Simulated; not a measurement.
# Rb on Co(0001): change of the work function, part 3 of 4

How does one ordered layer of Rb (fcc site) change the work function of Co(0001), and what dipole does each adsorbate carry?

Plane-wave DFT, PBE, built-in PAW.

So far, work function, upper face (eV): step 2 (the clean slab) 4.93; step 3 (17 atoms, coverage 0.25 ML, cell 2x2) 2.04.

## 4. Work function against coverage

This step: plane-wave DFT, PBE, built-in PAW; work function against coverage.

The runs are now put side by side.

Numbers from this step:

```yaml
work_function_of_the_clean_face: 4.929 eV
largest_change_of_the_work_function: -2.891 eV
```

Table of work function of the covered face by coverage:

| coverage (adsorbates/nm²) | work function of the covered face (eV) |
| --- | --- |
| 0.00 | 4.93 |
| 4.58 | 2.04 |

The dipole per adsorbate comes from the change of the cell's dipole. Coverage, by row:

| coverage (1/nm²) | coverage (ML) | work function (eV) | change (eV) | dipole per adsorbate, positive end outwards (debye) | mean height of the added atoms over the highest substrate atom (Å) |
| --- | --- | --- | --- | --- | --- |
| 4.582 | 0.25 | 2.038 | -2.891 | 1.675 | 2.964 |

## 5. The slab at 0.25 ML, atoms frozen

This step: plane-wave DFT, PBE, built-in PAW.

To see where the charge goes, the covered slab, the bare substrate and the adsorbate layer are each run at the same frozen positions and on the same grid.

Contents of input.yaml:

```yaml
crystal:
  lattice:
    - [5.02, 0.0, 0.0]
    - [2.51, 4.347447527, 0.0]
    - [0.0, 0.0, 27.3599789109]
  atoms:
    - { symbol: Co, position: [0.3333333333, 0.3333333333, 0.328947622], spin: 1.7 }
    - { symbol: Co, position: [0.0, 0.0, 0.4033486296], spin: 1.7 }
    - { symbol: Co, position: [0.3338035511, 0.3338035511, 0.4782056081], spin: 1.7 }
    - { symbol: Co, position: [-0.0010926171, -0.0010926171, 0.549064503], spin: 1.7 }
    - { symbol: Co, position: [0.3333333333, 0.8333333333, 0.328947622], spin: 1.7 }
    - { symbol: Co, position: [0.0, 0.5, 0.4033486296], spin: 1.7 }
    - { symbol: Co, position: [0.3338035511, 0.8323928979, 0.4782056081], spin: 1.7 }
    - { symbol: Co, position: [-0.0010926171, 0.5021852342, 0.549064503], spin: 1.7 }
    - { symbol: Co, position: [0.8333333333, 0.3333333333, 0.328947622], spin: 1.7 }
    - { symbol: Co, position: [0.5, 0.0, 0.4033486296], spin: 1.7 }
    - { symbol: Co, position: [0.8323928979, 0.3338035511, 0.4782056081], spin: 1.7 }
    - { symbol: Co, position: [0.5021852342, -0.0010926171, 0.549064503], spin: 1.7 }
    - { symbol: Co, position: [0.8333333333, 0.8333333333, 0.328947622], spin: 1.7 }
    - { symbol: Co, position: [0.5, 0.5, 0.4033486296], spin: 1.7 }
    - { symbol: Co, position: [0.8333333333, 0.8333333333, 0.477814603], spin: 1.7 }
    - { symbol: Co, position: [0.5, 0.5, 0.5506443296], spin: 1.7 }
    - { symbol: Rb, position: [0.1666666667, 0.1666666667, 0.6589778339] }
magnetization:
  spin_polarized: true
kpoints:
  mp_grid: { grid: [7, 7, 1] }
hamiltonian:
  xc: pbe
scf:
  occupations: { method: fermi_dirac, width: 0.1 }
  convergence: { dr2_threshold: 1.0e-08 }
efield:
  axis: 3
  dipole_correction: true
  ramp_position: 0.97
  ramp_width: 0.06
output:
  write_potential: true
  write_density: true
  volumetric_format: npy
```

The run is started by

```
dft run input.yaml --threads 4 --pin off --max-ram 12288MiB --backend cpu --events-out ev --progress --plain --runs-dir out
```

Numbers of over 12 decimals in the logs are rounded to 6 here.

Output:

```text
[...]
Crystal: 17 atoms, lattice volume = 597.109 Å³
Basis set: ecut = 420 eV, 11749 PW (Γ)
Bands: 185, of which v1, the nominal top of the filled ones, is band 141 counted from 1 (140 counted from 0)
Symmetry: 6 space group operations
k-points: 8 of 49 (time reversal used)
[...]
Starting moments: Σ|m| = 27.2 μB on 16 of 17 sites
[...]
SCF iter   1: F=—  HF=-85275.272109 eV  |F-HF|=—  |Δ(HF+E_count)|=         —  Δρ=5.10e-2 (↑1.43e-2 ↓5.10e-2)  dr2=3.14e1  dr2_m=4.66e0  M=28.329 μB ∫|m|=29.348 μB  β_m=1.00  ethr=3.10e-3  p=0.000 e·Å  D=5.85e-6 V/Å  ΔV_dip=-0.00 eV  dr2_dipole=1.14e0  V_vac-E_F(+/−)=7.34/7.34 eV  ⟨swp⟩=9.1  Hψ=14555  notcnv=0  defer=207
[...]
SCF iter  19: F=-85281.051940 eV  HF=-85281.051940 eV  |F-HF|=1.86e-9  |Δ(HF+E_count)|=  8.00e-10  Δρ=3.25e-7 (↑2.27e-7 ↓3.25e-7)  dr2=2.83e-9  dr2_m=1.72e-10  M=26.930 μB ∫|m|=29.805 μB  ethr=1.79e-12  p=0.356 e·Å  D=1.08e-1 V/Å  ΔV_dip=-2.95 eV  dr2_dipole=9.45e-11  V_vac-E_F(+/−)=2.04/4.99 eV  ⟨swp⟩=13.7  Hψ=13684  notcnv=0
SCF 1 converged in 19 iterations: F = -85281.051940 eV  dr2 = 2.83e-9
[...]
SCF converged after 19 iterations
Magnetization: 26.9297 μB (153.9648 up, 127.0352 down)
Absolute magnetization: 29.8149 μB (∫|ρ↑−ρ↓|, with the PAW one-centre terms)
[...]
Per-site moments (μB) at R_I (Å): [(1.806147, 1.030734), (1.743509, 1.030734), (1.723932, 1.000118), (1.734200, 0.999641), (1.806147, 1.030734), (1.743509, 1.030734), (1.723932, 1.000118), (1.734200, 0.999641), (1.806147, 1.030734), (1.743509, 1.030734), (1.723932, 1.000118), (1.734200, 0.999641), (1.807465, 1.030734), (1.741498, 1.030734), (1.722769, 0.999641), (1.770560, 1.011779), (-0.00485673, 1.378705)]
Free energy (F): -85281.051940 eV
[...]
Internal energy: -85280.500224 eV  (E = F + TS)
E sigma→0 (E₀):  -85280.776082 eV
Entropy (-TS):   -0.551715 eV (-32.454 meV/atom)
Fermi energy:    3.751640 eV
Dipole field:    D = 0.107877 V/Å  (p = 0.355976 e·Å, saw-weighted, corrected)
Work function:   Φ+ = 2.0399 eV   Φ− = 4.9915 eV
[...]
--- Band table (eV; the first three rows and the last of 16) ---
  k-point 0 ↑: bands = [... 137 lower, 2.8317, 2.8317, 2.8334, 2.9818, 2.9818, 2.9855, 3.0485, 3.0485, ... 40 higher]
  k-point 1 ↑: bands = [... 137 lower, 2.7914, 2.7960, 2.8019, 2.8300, 2.8793, 2.8799, 2.8930, 2.9783, ... 40 higher]
  k-point 2 ↑: bands = [... 137 lower, 2.6254, 2.6760, 2.6932, 2.6943, 2.7131, 2.7173, 2.7217, 2.7685, ... 40 higher]
  k-point 7 ↓: bands = [... 137 lower, 4.4061, 4.4174, 4.4488, 4.5064, 4.5298, 4.5469, 4.6280, 4.6303, ... 40 higher]
```

Elapsed: 2.1 min, on 4 threads of Arm Neoverse V2, shared host; peak memory 3.3 GiB; 8.1 min of CPU time.

Numbers from this step:

```yaml
work_function_upper_face: 2.040 eV
work_function_lower_face: 4.991 eV
dipole_along_the_normal: 0.3560 e·Å
step_between_the_vacuum_levels: -2.952 eV
```

The work function of the upper face is 2.04 eV.

## 6. The substrate of the 0.25 ML cell alone

System of this step: Rb/Co(0001), substrate alone, atoms held. The cell holds 16 atoms: 16 Co. Its edges and angles: a = 5.020 Å, b = 5.020 Å, c = 27.360 Å, α = 90.0°, β = 90.0°, γ = 60.0°. Vacuum lies along c.

The second part, atoms unmoved.

input.yaml, the sections that differ from step 5:

```yaml
crystal:
  lattice:
    - [5.02, 0.0, 0.0]
    - [2.51, 4.347447527, 0.0]
    - [0.0, 0.0, 27.3599789109]
  atoms:
    - { symbol: Co, position: [0.3333333333, 0.3333333333, 0.328947622], spin: 1.81 }
    - { symbol: Co, position: [0.0, 0.0, 0.4033486296], spin: 1.74 }
    - { symbol: Co, position: [0.3338035511, 0.3338035511, 0.4782056081], spin: 1.72 }
    - { symbol: Co, position: [-0.0010926171, -0.0010926171, 0.549064503], spin: 1.73 }
    - { symbol: Co, position: [0.3333333333, 0.8333333333, 0.328947622], spin: 1.81 }
    - { symbol: Co, position: [0.0, 0.5, 0.4033486296], spin: 1.74 }
    - { symbol: Co, position: [0.3338035511, 0.8323928979, 0.4782056081], spin: 1.72 }
    - { symbol: Co, position: [-0.0010926171, 0.5021852342, 0.549064503], spin: 1.73 }
    - { symbol: Co, position: [0.8333333333, 0.3333333333, 0.328947622], spin: 1.81 }
    - { symbol: Co, position: [0.5, 0.0, 0.4033486296], spin: 1.74 }
    - { symbol: Co, position: [0.8323928979, 0.3338035511, 0.4782056081], spin: 1.72 }
    - { symbol: Co, position: [0.5021852342, -0.0010926171, 0.549064503], spin: 1.73 }
    - { symbol: Co, position: [0.8333333333, 0.8333333333, 0.328947622], spin: 1.81 }
    - { symbol: Co, position: [0.5, 0.5, 0.4033486296], spin: 1.74 }
    - { symbol: Co, position: [0.8333333333, 0.8333333333, 0.477814603], spin: 1.72 }
    - { symbol: Co, position: [0.5, 0.5, 0.5506443296], spin: 1.77 }
# magnetization, kpoints, hamiltonian, scf, efield, output: as in step 5
```

Output:

```text
[...]
Crystal: 16 atoms, lattice volume = 597.109 Å³
Basis set: ecut = 420 eV, 11749 PW (Γ)
Bands: 181, of which v1, the nominal top of the filled ones, is band 136 counted from 1 (135 counted from 0)
Symmetry: 6 space group operations
k-points: 8 of 49 (time reversal used)
[...]
Starting moments: Σ|m| = 28.04 μB on 16 of 16 sites
[...]
SCF iter   1: F=—  HF=-82005.635737 eV  |F-HF|=—  |Δ(HF+E_count)|=         —  Δρ=5.15e-2 (↑1.25e-2 ↓5.15e-2)  dr2=2.33e1  dr2_m=4.28e0  M=28.900 μB ∫|m|=29.885 μB  β_m=1.00  ethr=3.10e-3  p=0.000 e·Å  D=5.86e-6 V/Å  ΔV_dip=-0.00 eV  dr2_dipole=1.77e-2  V_vac-E_F(+/−)=7.38/7.38 eV  ⟨swp⟩=9.6  Hψ=14853  notcnv=0  defer=127
[...]
SCF iter  16: F=-82012.733207 eV  HF=-82012.733207 eV  |F-HF|=6.55e-10  |Δ(HF+E_count)|=  4.80e-10  Δρ=3.73e-7 (↑2.16e-7 ↓3.73e-7)  dr2=1.47e-9  dr2_m=1.56e-10  M=27.099 μB ∫|m|=29.915 μB  ethr=2.03e-12  p=0.007 e·Å  D=2.09e-3 V/Å  ΔV_dip=-0.06 eV  dr2_dipole=9.27e-11  V_vac-E_F(+/−)=4.93/4.99 eV  ⟨swp⟩=12.4  Hψ=14582  notcnv=0
SCF 1 converged in 16 iterations: F = -82012.733207 eV  dr2 = 1.47e-9
[...]
SCF converged after 16 iterations
Magnetization: 27.0991 μB (149.5496 up, 122.4504 down)
Absolute magnetization: 29.9242 μB (∫|ρ↑−ρ↓|, with the PAW one-centre terms)
[...]
Per-site moments (μB) at R_I (Å): [(1.806465, 1.030734), (1.746807, 1.030734), (1.735605, 1.000118), (1.779521, 0.999641), (1.806465, 1.030734), (1.746807, 1.030734), (1.735605, 1.000118), (1.779521, 0.999641), (1.806465, 1.030734), (1.746807, 1.030734), (1.735605, 1.000118), (1.779521, 0.999641), (1.806951, 1.030734), (1.745946, 1.030734), (1.724333, 0.999641), (1.790192, 1.011779)]
Free energy (F): -82012.733207 eV
[...]
Internal energy: -82012.215972 eV  (E = F + TS)
E sigma→0 (E₀):  -82012.474590 eV
Entropy (-TS):   -0.517235 eV (-32.327 meV/atom)
Fermi energy:    2.015123 eV
Dipole field:    D = 0.002099 V/Å  (p = 0.006925 e·Å, saw-weighted, corrected)
Work function:   Φ+ = 4.9325 eV   Φ− = 4.9899 eV
[...]
--- Band table (eV; the first three rows and the last of 16) ---
  k-point 0 ↑: bands = [... 132 lower, 1.1010, 1.1034, 1.1034, 1.1945, 1.2440, 1.2445, 1.2445, 1.3093, ... 41 higher]
  k-point 1 ↑: bands = [... 132 lower, 1.0148, 1.0629, 1.0653, 1.0710, 1.0993, 1.1444, 1.1450, 1.1542, ... 41 higher]
  k-point 2 ↑: bands = [... 132 lower, 0.8637, 0.8893, 0.9454, 0.9611, 0.9812, 0.9868, 1.0106, 1.0552, ... 41 higher]
  k-point 7 ↓: bands = [... 132 lower, 2.6833, 2.6906, 2.7053, 2.7587, 2.8122, 2.8172, 2.8560, 2.9212, ... 41 higher]
```

Run time: 1.8 min. Hardware: 4 threads; peak memory 3.3 GiB; 7 min of CPU time.

Numbers from this step:

* energy at zero smearing: -82012.4746 eV
* total moment: 27.10 μB
* work function, upper face: 4.932 eV
* work function, lower face: 4.990 eV
* dipole along the normal: 0.006925 e·Å
* step between the vacuum levels: -0.05740 eV

Site moment by atom:

| atom | site moment (μB) |
| --- | --- |
| Co1 | 1.81 |
| Co2 | 1.75 |
| Co3 | 1.74 |
| Co4 | 1.78 |
| Co5 | 1.81 |
| Co6 | 1.75 |
| Co7 | 1.74 |
| Co8 | 1.78 |
| Co9 | 1.81 |
| Co10 | 1.75 |
| Co11 | 1.74 |
| Co12 | 1.78 |
| Co13 | 1.81 |
| Co14 | 1.75 |
| Co15 | 1.72 |
| Co16 | 1.79 |

The work function of the upper face is 4.93 eV.

## 7. The adsorbate layer of the 0.25 ML cell alone

System of this step: Rb/Co(0001), adsorbate layer alone, atoms held. The cell holds 1 atom: 1 Rb. Cell: a = 5.020 Å, b = 5.020 Å, c = 27.360 Å, α = 90.0°, β = 90.0°, γ = 60.0°. Vacuum lies along c.

The third part; a free layer of atoms may carry a moment, so spin is on.

input.yaml, the sections that differ from step 6:

```yaml
crystal:
  lattice:
    - [5.02, 0.0, 0.0]
    - [2.51, 4.347447527, 0.0]
    - [0.0, 0.0, 27.3599789109]
  atoms:
    - { symbol: Rb, position: [0.1666666667, 0.1666666667, 0.6589778339], spin: 1.0 }
# magnetization, kpoints, hamiltonian, scf, efield, output: as in step 6
```

Output:

```text
[...]
Crystal: 1 atoms, lattice volume = 597.109 Å³
Basis set: ecut = 420 eV, 11749 PW (Γ)
Bands: 9, of which v1, the nominal top of the filled ones, is band 5 counted from 1 (4 counted from 0)
Symmetry: 12 space group operations
k-points: 8 of 49
[...]
Starting moments: Σ|m| = 1 μB on 1 of 1 site
[...]
SCF iter   1: F=—  HF=-3266.982639 eV  |F-HF|=—  |Δ(HF+E_count)|=         —  Δρ=7.00e-3 (↑7.00e-3 ↓6.28e-3)  dr2=3.86e-2  dr2_m=2.40e-1  M=0.101 μB ∫|m|=0.107 μB  β_m=0.30  ethr=3.42e-4  p=-0.000 e·Å  D=-6.25e-9 V/Å  ΔV_dip=0.00 eV  dr2_dipole=2.18e-11  V_vac-E_F(+/−)=2.56/2.56 eV  ⟨swp⟩=1.0  Hψ=1607  notcnv=0
[...]
eigensolver tolerance schedule calibrated: the retry pair's looser diagonalisation under-reported the residual by θ = 0.20 (0.21/decade); ethr = c·dr2/N_el runs at the constant in force after the calibration composes with the one it found (an armed cap, an earlier calibration), c = 2.2e-2
[...]
SCF iter   2: F=—  HF=-3267.064798 eV  |F-HF|=—  |Δ(HF+E_count)|=   8.22e-2  Δρ=4.90e-3 (↑4.90e-3 ↓4.55e-3)  dr2=2.39e-2  dr2_m=1.21e-1  M=0.085 μB ∫|m|=0.089 μB  β_m=0.30  ethr=9.47e-5  p=0.000 e·Å  D=7.23e-7 V/Å  ΔV_dip=-0.00 eV  dr2_dipole=1.31e-11  V_vac-E_F(+/−)=2.53/2.53 eV  ⟨swp⟩=2.0  Hψ=198  notcnv=0  κ⁻¹=1.0e0(r=1)
[...]
SCF iter   8: F=—  HF=-3267.149855 eV  |F-HF|=—  |Δ(HF+E_count)|=   1.39e-3  Δρ=6.12e-4 (↑6.11e-4 ↓6.12e-4)  dr2=4.39e-7  dr2_m=2.05e-3  M=0.033 μB ∫|m|=0.034 μB  β_m=0.41  ethr=1.27e-8  p=0.000 e·Å  D=2.41e-6 V/Å  ΔV_dip=-0.00 eV  dr2_dipole=1.70e-13  V_vac-E_F(+/−)=2.29/2.29 eV  ⟨swp⟩=3.0  Hψ=293  notcnv=0
[...]
spin-set hold released at iteration 8 (site moments contracting): the magnetisation degrees of freedom join the quasi-Newton model from the next iteration; the mixer history was flushed
SCF iter   9: F=—  HF=-3267.150770 eV  |F-HF|=—  |Δ(HF+E_count)|=   9.15e-4  Δρ=3.77e-4 (↑3.76e-4 ↓3.77e-4)  dr2=2.90e-7  dr2_m=7.75e-4  M=0.028 μB ∫|m|=0.028 μB  β_m=0.57  ethr=1.08e-9  p=0.000 e·Å  D=2.42e-6 V/Å  ΔV_dip=-0.00 eV  dr2_dipole=4.04e-16  V_vac-E_F(+/−)=2.29/2.29 eV  ⟨swp⟩=3.0  Hψ=302  notcnv=0
[...]
SCF iter  14: F=-3267.151460 eV  HF=-3267.151460 eV  |F-HF|=1.44e-10  |Δ(HF+E_count)|=   3.69e-9  Δρ=5.27e-8 (↑4.45e-8 ↓5.27e-8)  dr2=8.32e-11  dr2_m=6.25e-12  M=0.000 μB ∫|m|=0.000 μB  ethr=1.00e-12  p=0.000 e·Å  D=2.38e-6 V/Å  ΔV_dip=-0.00 eV  dr2_dipole=2.18e-13  V_vac-E_F(+/−)=2.29/2.29 eV  ⟨swp⟩=4.1  Hψ=454  notcnv=0
SCF 1 converged in 14 iterations: F = -3267.151460 eV  dr2 = 8.32e-11
[...]
WARN: the starting moments were not kept: the SCF closed with an absolute magnetisation of 1.7e-5 μB, where they sum to 1 μB in size (1 site). That is at most 0.1 of that sum. Measured as dr2_m measures the in/out step, that magnetisation stands 1.1e-11 eV from none, at or under the dr2_threshold of 1.0e-8 eV: it is no larger than a step whose dr2_m would equal this threshold. The system may hold no moment; this SCF  [...]
[...]
SCF converged after 14 iterations
Magnetization: 0.0000 μB (4.5000 up, 4.5000 down)
Absolute magnetization: 0.0000 μB (∫|ρ↑−ρ↓|, with the PAW one-centre terms)
[...]
Per-site moments (μB) at R_I (Å): [(7.26373299827565e-6, 2.070750)]
Free energy (F): -3267.151460 eV
[...]
Internal energy: -3267.112645 eV  (E = F + TS)
E sigma→0 (E₀):  -3267.132053 eV
Entropy (-TS):   -0.038815 eV (-38.815 meV/atom)
Fermi energy:    -1.590321 eV
Dipole field:    D = 0.000003 V/Å  (p = 0.000009 e·Å, saw-weighted, corrected)
Work function:   Φ+ = 2.2909 eV   Φ− = 2.2910 eV
[...]
--- Band table (eV; the first three rows and the last of 16) ---
[...]
```

It took 4.2 s on 4 threads; peak memory 0.72 GiB.

This step gave:

- energy at zero smearing: -3267.1321 eV
- work function, upper face: 2.291 eV
- dipole along the normal: 9.06e-6 e·Å

At this spacing and smearing the free layer keeps no moment.

## 8. Density difference at 0.25 ML

This step: plane-wave DFT, PBE, built-in PAW; density difference on adsorption.

The densities of the parts are taken from that of the whole and averaged over planes; the first moment of what is left gives the step in the potential.

This step gave:

| Property | Result |
| --- | --- |
| largest charge moved | 0.009956 e/Å² |
| potential step from the moved charge | -2.894 eV |

Planar mean, whole system less its parts. The electron density difference by z:

z (Å), electron density difference (e/Å³) and a bar from the least value:
```
        5     0.0000 #########
        6     0.0000 #########
        7     0.0000 #########
        8     0.0000 #########
        9    -0.0001 #########
       10     0.0000 #########
       11    -0.0005 ########
       12     0.0000 #########
       13     0.0001 #########
       14    -0.0002 #########
       15    -0.0001 #########
       16     0.0120 ##############################
       17     0.0007 ##########
       18    -0.0051 
       19    -0.0019 ######
       20    -0.0013 #######
       21     0.0001 #########
       22     0.0002 #########
       23     0.0001 #########
       24     0.0000 #########
       25     0.0000 #########
       26     0.0000 #########
       27     0.0000 #########
```

Planar mean, whole system less its parts. Table of electrons moved below z by z:

| z (Å) | electrons moved below z (e/Å²) |
| --- | --- |
| 5 | 4.8e-7 |
| 6 | 2.5e-6 |
| 7 | 9.4e-6 |
| 8 | 3.4e-6 |
| 9 | -1.0e-5 |
| 10 | -1.6e-5 |
| 11 | -1.8e-5 |
| 12 | 0 |
| 13 | -1.1e-5 |
| 14 | -1.5e-4 |
| 15 | -0.00122 |
| 16 | 0.00177 |
| 17 | 0.00989 |
| 18 | 0.00506 |
| 19 | 0.00183 |
| 20 | 1.8e-5 |
| 21 | -3.5e-4 |
| 22 | -1.8e-4 |
| 23 | -6.1e-5 |
| 24 | -1.7e-5 |
| 25 | -4.0e-6 |
| 26 | -7.1e-7 |

[end of part 3 of 4]

[Logs are printed without paths, hosts, clocks, repeated set-up lines and the standing remarks that a program may print on its own settings, such as how far it seeks lower states.]

[Hosts, paths, dates, database ids (printed as entryN), source tags and the programs' standing remarks are cut or masked in the printed files.]

[Maps of the electrostatic potential energy from the program leave out the sawtooth potential of an applied field or a dipole correction, so their vacuum need not be flat; planar profiles and work functions include it.]
